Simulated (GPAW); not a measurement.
**Ballistic transport through a W chain with a C atom on top of one atom, from relaxation to T(E)**

How well does a W chain with a C atom on top of one atom conduct once its atoms have relaxed, and how much do cheaper levels lose?

Main program and level: GPAW 26.7.0; GPAW LCAO, PAW setups; relaxation of the junction within the symmetry of its start, lead ends held, in the first sound run; inputs show where later runs differ.

### 1. The structure

The cell holds 18 atoms: 17 W and 1 C. Cell: a = 9.000 Å, b = 9.000 Å, c = 38.250 Å, α = 90.0°, β = 90.0°, γ = 90.0°. Regions: left lead, 8 atoms (8 W); channel, 2 atoms (1 W and 1 C); right lead, 8 atoms (8 W). Vacuum lies along a and b. The structure is stacked along c, and the current runs across the ab planes.

### 2. Relaxation

Transmission follows bond lengths closely, so the atoms between the held lead ends are relaxed first, within whatever symmetry the start has.

The input, run.py:

```python
import json
from ase import Atoms
from ase.constraints import FixAtoms
from ase.optimize import BFGS
from gpaw import GPAW, FermiDirac

device = Atoms(
    ['W', 'W', 'W', 'W', 'W', 'W', 'W', 'W', 'W', 'C', 'W', 'W', 'W', 'W', 'W', 'W', 'W', 'W'],
    positions=[
        [4.50000, 4.50000, 1.12500],
        [4.50000, 4.50000, 3.37500],
        [4.50000, 4.50000, 5.62500],
        [4.50000, 4.50000, 7.87500],
        [4.50000, 4.50000, 10.12500],
        [4.50000, 4.50000, 12.37500],
        [4.50000, 4.50000, 14.62500],
        [4.50000, 4.50000, 16.87500],
        [4.50000, 4.50000, 19.12500],
        [6.14790, 4.50000, 19.12500],
        [4.50000, 4.50000, 21.37500],
        [4.50000, 4.50000, 23.62500],
        [4.50000, 4.50000, 25.87500],
        [4.50000, 4.50000, 28.12500],
        [4.50000, 4.50000, 30.37500],
        [4.50000, 4.50000, 32.62500],
        [4.50000, 4.50000, 34.87500],
        [4.50000, 4.50000, 37.12500]],
    cell=[[9.0, 0.0, 0.0], [0.0, 9.0, 0.0], [0.0, 0.0, 38.25]],
    pbc=True)

device.set_constraint(FixAtoms([0, 1, 2, 3, 4, 5, 6, 11, 12, 13, 14, 15, 16, 17]))
device.calc = GPAW(mode='lcao', basis='dzp', xc='PBE', h=0.18,
                   kpts={'size': (1, 1, 2), 'gamma': True},
                   symmetry={'tolerance': 1e-3, 'extra_ids': [1, 1, 1, 1, 1, 1, 1, 0, 0, 0, 0, 1, 1, 1, 1, 1, 1, 1]},
                   occupations=FermiDirac(0.1), maxiter=250,
                   mixer=dict(beta=0.1, nmaxold=8, weight=100.0),
                   convergence=dict(density=0.0001), txt='relax.txt')
path = []
opt = BFGS(device, maxstep=0.15)
opt.attach(lambda: path.append((device.get_potential_energy(), device.positions.tolist(), device.get_forces().tolist())))
relaxed = bool(opt.run(fmax=0.05, steps=50))
json.dump(dict(relaxed=relaxed, path=path, positions=device.positions.tolist(), moments=device.get_magnetic_moments().tolist(),
               forces=device.get_forces(apply_constraint=False).tolist()), open('result.json', 'w'))
```

Run with:

```sh
> OMP_NUM_THREADS=1 OPENBLAS_NUM_THREADS=1 python run.py
```

What it wrote:

```text
Step          Energy          fmax
BFGS:    0      -96.337980        9.359388
BFGS:    1      -97.222639        2.242537
BFGS:    2      -97.306194        1.694220
BFGS:    3      -97.558395        3.967530
BFGS:    4      -97.809294        4.071916
BFGS:    5      -98.739740        3.354624
BFGS:    6      -99.692445        2.130533
BFGS:    7     -100.427547        1.435647
BFGS:    8     -100.916160        1.226264
BFGS:    9     -101.013443        1.384446
BFGS:   10     -101.075614        0.953662
BFGS:   11     -101.104142        0.945416
BFGS:   12     -101.167028        0.844619
BFGS:   13     -101.180584        0.520949
BFGS:   14     -101.187786        0.066526
BFGS:   15     -101.187941        0.028108
```

Elapsed: 44 min, on 1 thread of Arm Neoverse V1, shared host; peak memory 2 GiB.

Step by step:

```csv
step,energy less that of the first step (eV),largest force (eV/Å)
1,0.0000,9.3594
2,-0.8894,2.2425
3,-0.9744,1.6942
4,-1.2317,3.9675
5,-1.4798,4.0719
6,-2.3841,3.3546
7,-3.3152,2.1305
8,-4.0364,1.4356
9,-4.5138,1.2263
10,-4.6134,1.3844
11,-4.6725,0.9537
12,-4.7029,0.9454
13,-4.7800,0.8446
14,-4.7953,0.5209
15,-4.8047,0.0665
16,-4.8056,0.0281
```

The atoms that moved most (Å):

```csv
atom,dx,dy,dz,length
W8,0.726,0.000,0.384,0.821
W11,0.726,0.000,-0.384,0.821
W9,-0.759,0.000,0.000,0.759
C10,-0.302,0.000,0.000,0.302
```

The relaxation lowered the energy of the cell by 4.81 eV (energies extrapolated to zero smearing; the optimiser's log prints free energies). The largest force left on a free atom is 0.028 eV/Å.

### 3. Double-zeta polarised basis

The script solves lead and junction separately, takes H and S in the orbital basis, and joins semi-infinite leads through their self-energies; the dzp basis is the working standard.

This step: GPAW LCAO, PAW setups; Landauer transmission from Green's functions with principal layers (ASE), zero bias (GPAW 26.7.0).

The input, run.py:

```python
import json
import numpy as np
from ase import Atoms
from ase.transport.calculators import TransportCalculator
from gpaw import GPAW, FermiDirac
from gpaw.lcao.tools import get_lcao_hamiltonian
from scipy.linalg import eigh

# The junction with lead layers at both ends, along the third cell vector
device = Atoms(
    ['W', 'W', 'W', 'W', 'W', 'W', 'W', 'W', 'W', 'C', 'W', 'W', 'W', 'W', 'W', 'W', 'W', 'W'],
    positions=[
        [4.50000, 4.50000, 1.12500],
        [4.50000, 4.50000, 3.37500],
        [4.50000, 4.50000, 5.62500],
        [4.50000, 4.50000, 7.87500],
        [4.50000, 4.50000, 10.12500],
        [4.50000, 4.50000, 12.37500],
        [4.50000, 4.50000, 14.62500],
        [5.22577, 4.50000, 17.25909],
        [3.74115, 4.50000, 19.12500],
        [5.84585, 4.50000, 19.12500],
        [5.22577, 4.50000, 20.99091],
        [4.50000, 4.50000, 23.62500],
        [4.50000, 4.50000, 25.87500],
        [4.50000, 4.50000, 28.12500],
        [4.50000, 4.50000, 30.37500],
        [4.50000, 4.50000, 32.62500],
        [4.50000, 4.50000, 34.87500],
        [4.50000, 4.50000, 37.12500]],
    cell=[[9.0, 0.0, 0.0], [0.0, 9.0, 0.0], [0.0, 0.0, 38.25]],
    pbc=True)

# One principal layer of the lead: the first 5 atoms of the device
lead = Atoms(
    ['W', 'W', 'W', 'W', 'W'],
    positions=[
        [4.50000, 4.50000, 1.12500],
        [4.50000, 4.50000, 3.37500],
        [4.50000, 4.50000, 5.62500],
        [4.50000, 4.50000, 7.87500],
        [4.50000, 4.50000, 10.12500]],
    cell=[[9.0, 0.0, 0.0], [0.0, 9.0, 0.0], [0.0, 0.0, 11.25]],
    pbc=True)

settings = dict(mode='lcao', basis='dzp', xc='PBE', h=0.2,
                occupations=FermiDirac(0.1), maxiter=250,
                mixer=dict(beta=0.1, nmaxold=8, weight=100.0),
                convergence=dict(density=0.0001))
energies = np.arange(-2, 2 + 1e-9, 0.025)
eta = 0.0001
n1, n2 = 1, 1
# k and -k transmit alike, so half of the mesh across the current serves
mesh = [(i, j) for i in range(n1) for j in range(n2) if (i, j) <= (-i % n1, -j % n2)]
weights = np.array([1 if (i, j) == (-i % n1, -j % n2) else 2 for i, j in mesh]) / (n1 * n2)

# [... helper functions left out ...]
fermi_lead = ground_state(lead, (1, 1, 10), 'lead.txt')
fermi_device = ground_state(device, (1, 1, 2), 'device.txt')
# [... loop over the mesh left out, but for ...]
        # Shift the lead onto the potential of the device's first layer
        shift = ((H[:, 0, 0] - H0[:, 0, 0]) / S0[0, 0]).real.mean()
# [...]
kT = 8.617333e-5 * 300
bias = [0.1, 0.2, 0.5, 1.0, 1.5, 2.0]
# [... integrals and printing left out ...]
```

What it wrote:

```text
basis functions: device 506, principal layer 145
Fermi level: lead -2.6609 eV, device -2.5748 eV; lead shifted by -0.0140 eV
largest coupling past the next layer 7.88e-06 eV, largest misfit of the first layer 0.035 eV
  E-E_F (eV)   T (one spin)  [channel counts left out]
    -2.000    5.1687e-01
    -1.975    5.0151e-01
    -1.950    4.8644e-01
    -1.925    4.7189e-01
    -1.900    4.5828e-01
    -1.875    4.4607e-01
    -1.850    4.3570e-01
    -1.825    4.2758e-01
    -1.800    4.2218e-01
    -1.775    4.2007e-01
    -1.750    4.2110e-01
    -1.725    4.2950e-01
    -1.700    4.4320e-01
    -1.675    4.7818e-01
    -1.650    5.4662e-01
    -1.625    7.2322e-01
[...]
1.825    1.3513e+00
     1.850    7.0654e-01
     1.875    9.8037e-01
     1.900    7.0075e-01
     1.925    5.3620e-01
     1.950    4.5822e-01
     1.975    4.1918e-01
     2.000    3.9966e-01
conductance at 300 K: 2.1479 G0 a cell; thermopower -1.745 uV/K
current from the zero-bias T(E) at 0.1 V: 16.652 uA
current from the zero-bias T(E) at 0.2 V: 33.368 uA
current from the zero-bias T(E) at 0.5 V: 85.339 uA
current from the zero-bias T(E) at 1.0 V: 175.94 uA
current from the zero-bias T(E) at 1.5 V: 249.15 uA
current from the zero-bias T(E) at 2.0 V: 306.01 uA
```

Run time: 4.6 min. Hardware: 1 thread; peak memory 1.5 GiB.

Numbers from this step:

```yaml
conductance: 2.148 G₀
largest_coupling_past_the_next_principal_layer: 7.88e-6 eV
largest_misfit_of_the_first_principal_layer: 0.03482 eV
shift_that_aligns_the_lead: -0.01399 eV
basis_functions_of_the_junction: 506
basis_functions_of_a_principal_layer: 145
transmission_at_the_fermi_level_one_spin: 2.145
```

One spin. Table of transmission, zone mean by energy, zero at the Fermi level:

energy (eV), transmission, zone mean and a bar from the least value:
```
   -2.000       0.52 #
   -1.900       0.46 #
   -1.800       0.42 
   -1.700       0.44 #
   -1.600       1.23 #########
   -1.500       0.39 
   -1.400       0.41 
   -1.300       0.44 #
   -1.200       0.46 #
   -1.100       0.48 #
   -1.000       0.45 #
   -0.900       1.19 #########
   -0.800       1.11 ########
   -0.700       1.25 ##########
   -0.600       1.41 ###########
   -0.500       1.55 #############
   -0.400       1.85 ################
   -0.300       2.44 #######################
   -0.200       2.15 ###################
   -0.100       2.11 ###################
    0.000       2.14 ###################
    0.100       2.21 ####################
    0.200       2.33 #####################
    0.300       2.57 ########################
    0.400       2.80 ###########################
    0.425       2.81 ###########################
    0.500       2.73 ##########################
    0.600       2.48 #######################
    0.700       2.21 ####################
    0.800       2.04 ##################
    0.900       1.99 ##################
    1.000       2.09 ###################
    1.100       2.38 ######################
    1.200       3.11 ##############################
    1.300       2.28 #####################
    1.400       1.89 #################
    1.500       1.57 #############
    1.600       1.38 ###########
    1.700       1.10 ########
    1.800       1.83 ################
    1.900       0.70 ###
    2.000       0.40
```

Not self-consistent under bias; the bias window is split evenly. Table of current through one cell, from the zero-bias transmission by bias:

```csv
bias (V),"current through one cell, from the zero-bias transmission (μA)"
0.100,16.7
0.200,33.4
0.500,85.3
1.000,176
1.500,249
2.000,306
```

The transmission of the three most open eigenchannels by energy, zero at the Fermi level:

```csv
energy (eV),channel 1,channel 2,channel 3
-2.000,0.302,0.146,0.0496
-1.900,0.256,0.119,0.0565
-1.800,0.224,0.0971,0.0593
-1.700,0.205,0.0874,0.0808
-1.600,0.868,0.200,0.0902
-1.500,0.202,0.119,0.0630
-1.400,0.204,0.149,0.0574
-1.300,0.199,0.176,0.0539
-1.200,0.201,0.186,0.0520
-1.100,0.225,0.169,0.0518
-1.000,0.195,0.158,0.0541
-0.900,0.970,0.116,0.0631
-0.800,0.845,0.125,0.0891
-0.700,0.914,0.137,0.131
-0.600,0.981,0.189,0.135
-0.500,0.996,0.250,0.136
-0.400,0.968,0.323,0.300
-0.300,0.996,0.916,0.247
-0.200,0.877,0.855,0.167
-0.100,0.907,0.792,0.196
0.000,0.957,0.738,0.226
0.100,0.989,0.709,0.239
0.200,0.998,0.725,0.323
0.300,0.989,0.783,0.577
0.400,0.969,0.845,0.831
0.500,0.949,0.876,0.791
0.600,0.934,0.737,0.709
0.700,0.931,0.651,0.535
0.800,0.940,0.624,0.359
0.900,0.960,0.625,0.235
1.000,0.984,0.673,0.257
1.100,0.998,0.841,0.389
1.200,0.954,0.870,0.744
1.300,0.976,0.696,0.505
1.400,0.889,0.537,0.416
1.500,0.746,0.586,0.200
1.600,0.693,0.537,0.0922
1.700,0.757,0.254,0.0764
1.800,0.865,0.860,0.0828
1.900,0.628,0.0705,0.00199
2.000,0.200,0.200,2.2e-5
```

Couplings past the next layer reach 7.9e-6 eV, small enough to drop; the matrix elements of the cell's first layer differ from the bulk lead's by up to 0.035 eV. That layer keeps its own values in the calculation, and only beyond it is the lead taken as perfect. The Fermi levels of lead and junction count from different zeros of potential, one for each periodic cell; with both set to zero, the small remaining shift is what aligns them. Without spin-orbit coupling, which is large for these atoms, channel counts and T are those of the scalar-relativistic bands. By hand: G = 2.148 × 77.48 μS = 166 μS, a resistance of 6.01 kΩ; at 0.1 V a linear junction would pass 16.6 μA, and the integral over the bias window gives 16.7 μA.

### 4. Single-zeta polarised basis

One radial function a shell plus polarisation makes the matrices smaller; the question is what that costs.

run.py, as its differences from that of step 3:

```diff
@@ -45,3 +45,3 @@
 
-settings = dict(mode='lcao', basis='dzp', xc='PBE', h=0.2,
+settings = dict(mode='lcao', basis='szp(dzp)', xc='PBE', h=0.2,
                 occupations=FermiDirac(0.1), maxiter=250,
```

What it wrote:

```text
basis functions: device 281, principal layer 80
Fermi level: lead -2.6334 eV, device -2.5570 eV; lead shifted by -0.0164 eV
largest coupling past the next layer 7.88e-06 eV, largest misfit of the first layer 0.044 eV
  E-E_F (eV)   T (one spin)  channels
    -2.000    4.1764e-01    4.0000
    -1.975    4.0875e-01    4.0000
    -1.950    4.0190e-01    4.0000
    -1.925    3.9680e-01    4.0000
    -1.900    3.9330e-01    4.0000
    -1.875    3.9140e-01    4.0000
    -1.850    3.9126e-01    4.0000
    -1.825    3.9325e-01    4.0000
    -1.800    3.9811e-01    4.0000
    -1.775    4.0723e-01    4.0000
    -1.750    4.2313e-01    4.0000
    -1.725    4.5305e-01    4.0000
    -1.700    5.1415e-01    4.0000
    -1.675    6.6719e-01    4.0000
    -1.650    1.1178e+00    4.0000
    -1.625    1.0232e+00    4.0000
[...]
1.825    1.5540e+00    4.0000
     1.850    3.9516e-01    2.0000
     1.875    7.8001e-01    2.0000
     1.900    9.4198e-01    2.0000
     1.925    6.5404e-01    2.0000
     1.950    5.0340e-01    2.0000
     1.975    4.3179e-01    2.0000
     2.000    3.9391e-01    2.0000
conductance at 300 K: 2.0635 G0 a cell; thermopower -1.34 uV/K
current from the zero-bias T(E) at 0.1 V: 15.996 uA
current from the zero-bias T(E) at 0.2 V: 32.048 uA
current from the zero-bias T(E) at 0.5 V: 81.863 uA
current from the zero-bias T(E) at 1.0 V: 171.77 uA
current from the zero-bias T(E) at 1.5 V: 246.27 uA
current from the zero-bias T(E) at 2.0 V: 303.62 uA
```

It took 2.3 min on 1 thread; peak memory 1.4 GiB.

Numbers from this step:

```
conductance                                             : 2.064 G₀
largest misfit of the first principal layer             : 0.04406 eV
shift that aligns the lead                              : -0.01635 eV
basis functions of the junction                         : 281
basis functions of a principal layer                    : 80
transmission at the Fermi level (one spin)              : 2.061
open channels of the lead at the Fermi level (one spin) : 6
```

One spin. Table of transmission, zone mean by energy, zero at the Fermi level:

```csv
energy (eV),"transmission, zone mean"
-2.000,0.418
-1.900,0.393
-1.800,0.398
-1.700,0.514
-1.650,1.12
-1.600,0.490
-1.500,0.340
-1.400,0.362
-1.300,0.393
-1.200,0.431
-1.100,0.472
-1.000,0.487
-0.900,0.559
-0.800,1.16
-0.700,1.26
-0.600,1.41
-0.500,1.55
-0.400,1.90
-0.325,2.42
-0.300,2.35
-0.200,2.06
-0.100,2.03
0.000,2.06
0.100,2.11
0.200,2.22
0.300,2.49
0.400,2.78
0.450,2.80
0.500,2.76
0.600,2.54
0.700,2.28
0.800,2.09
0.900,2.04
1.000,2.17
1.100,2.52
1.175,2.67
1.200,2.58
1.300,2.10
1.400,1.81
1.500,1.59
1.600,1.37
1.700,1.19
1.800,1.78
1.900,0.942
2.000,0.394
```

Crossings of the lead's bands, unfolded to its shortest repeat. Open channels, zone mean against energy, zero at the Fermi level:

```csv
energy (eV),"open channels, zone mean"
-2.000,4
-1.800,4
-1.600,4
-1.400,4
-1.200,4
-1.000,4
-0.800,4
-0.600,6
-0.400,6
-0.200,6
0.000,6
0.200,6
0.400,6
0.600,6
0.800,6
1.000,6
1.200,6
1.400,6
1.600,6
1.800,4
2.000,2
```

Not self-consistent under bias; the bias window is split evenly. Current through one cell, from the zero-bias transmission against bias:

```csv
bias (V),"current through one cell, from the zero-bias transmission (μA)"
0.100,16.0
0.200,32.0
0.500,81.9
1.000,172
1.500,246
2.000,304
```

The transmission of the three most open eigenchannels by energy, zero at the Fermi level:

```csv
energy (eV),channel 1,channel 2,channel 3
-2.000,0.251,0.116,0.0285
-1.900,0.231,0.0932,0.0364
-1.800,0.219,0.0773,0.0562
-1.700,0.207,0.182,0.0662
-1.600,0.197,0.158,0.0768
-1.500,0.190,0.0983,0.0526
-1.400,0.185,0.123,0.0486
-1.300,0.183,0.151,0.0458
-1.200,0.182,0.181,0.0443
-1.100,0.214,0.179,0.0440
-1.000,0.215,0.176,0.0491
-0.900,0.369,0.107,0.0687
-0.800,0.869,0.148,0.0970
-0.700,0.913,0.150,0.141
-0.600,0.980,0.208,0.133
-0.500,0.998,0.272,0.126
-0.400,0.971,0.389,0.317
-0.300,0.974,0.913,0.220
-0.200,0.874,0.844,0.136
-0.100,0.919,0.775,0.158
0.000,0.967,0.720,0.182
0.100,0.994,0.688,0.196
0.200,0.997,0.695,0.270
0.300,0.981,0.749,0.557
0.400,0.957,0.871,0.810
0.500,0.933,0.914,0.801
0.600,0.917,0.785,0.741
0.700,0.913,0.689,0.571
0.800,0.926,0.658,0.373
0.900,0.953,0.654,0.230
1.000,0.985,0.719,0.317
1.100,0.989,0.945,0.440
1.200,0.879,0.769,0.491
1.300,0.997,0.518,0.510
1.400,0.942,0.546,0.289
1.500,0.811,0.589,0.168
1.600,0.655,0.612,0.0891
1.700,0.770,0.376,0.0350
1.800,0.993,0.757,0.0293
1.900,0.932,0.00977,1.4e-8
2.000,0.394,2.2e-4,2.9e-8
```

The conductance, 2.06 G₀, lies 3.9 % below that of the dzp run.

### 5. Minimal basis

One function for each valence shell of the setup, as for a first survey of a large system.

run.py, as its differences from that of step 4:

```diff
@@ -45,3 +45,3 @@
 
-settings = dict(mode='lcao', basis='szp(dzp)', xc='PBE', h=0.2,
+settings = dict(mode='lcao', basis='sz(dzp)', xc='PBE', h=0.2,
                 occupations=FermiDirac(0.1), maxiter=250,
```

What it wrote:

```text
basis functions: device 225, principal layer 65
Fermi level: lead -2.6777 eV, device -2.5972 eV; lead shifted by -0.0179 eV
largest coupling past the next layer 7.88e-06 eV, largest misfit of the first layer 0.049 eV
  E-E_F (eV)   T (one spin)  [channel counts left out]
    -2.000    3.6150e-01
    -1.975    3.5951e-01
    -1.950    3.5872e-01
[...]
1.975    4.9025e-01
     2.000    4.1847e-01
conductance at 300 K: 2.0452 G0 a cell; thermopower -1.46 uV/K
current from the zero-bias T(E) at 0.1 V: 15.848 uA
current from the zero-bias T(E) at 0.2 V: 31.725 uA
current from the zero-bias T(E) at 0.5 V: 80.855 uA
current from the zero-bias T(E) at 1.0 V: 170.8 uA
current from the zero-bias T(E) at 1.5 V: 246.49 uA
current from the zero-bias T(E) at 2.0 V: 304.4 uA
```

Run time: 1.8 min. Hardware: 1 thread; peak memory 1.4 GiB.

This step gave:

```
conductance                                 : 2.045 G₀
largest misfit of the first principal layer : 0.04885 eV
shift that aligns the lead                  : -0.01794 eV
basis functions of the junction             : 225
basis functions of a principal layer        : 65
transmission at the Fermi level (one spin)  : 2.037
```

One spin. The transmission, zone mean by energy, zero at the Fermi level:

energy (eV), transmission, zone mean and a bar from the least value:
```
   -2.000       0.36 
   -1.900       0.36 
   -1.800       0.40 #
   -1.700       0.94 #######
   -1.675       1.25 ###########
   -1.600       0.33 
   -1.500       0.32 
   -1.400       0.35 
   -1.300       0.38 #
   -1.200       0.43 #
   -1.100       0.48 ##
   -1.000       0.50 ##
   -0.900       0.50 ##
   -0.800       1.16 ##########
   -0.700       1.27 ###########
   -0.600       1.42 #############
   -0.500       1.56 ###############
   -0.400       1.97 ####################
   -0.350       2.39 #########################
   -0.300       2.28 ########################
   -0.200       2.04 #####################
   -0.100       2.01 ####################
    0.000       2.04 #####################
    0.100       2.08 #####################
    0.200       2.19 ######################
    0.300       2.46 ##########################
    0.400       2.77 ##############################
    0.450       2.81 ##############################
    0.500       2.78 ##############################
    0.600       2.60 ###########################
    0.700       2.35 ########################
    0.800       2.14 ######################
    0.900       2.06 #####################
    1.000       2.16 ######################
    1.100       2.46 ##########################
    1.175       2.58 ###########################
    1.200       2.53 ###########################
    1.300       2.13 ######################
    1.400       1.83 ##################
    1.500       1.61 ################
    1.600       1.41 #############
    1.700       1.21 ###########
    1.800       1.16 ##########
    1.900       0.75 #####
    1.925       0.95 ########
    2.000       0.42 #
```

The conductance, 2.05 G₀, lies 4.8 % below that of the dzp run.

(Part 1 of 2 ends here.)

[Logs are printed without paths, hosts, clocks, repeated set-up lines and the standing remarks that a program may print on its own settings, such as how far it seeks lower states.]

[Hosts, paths, dates, database ids (printed as entryN), source tags and the programs' standing remarks are cut or masked in the printed files.]
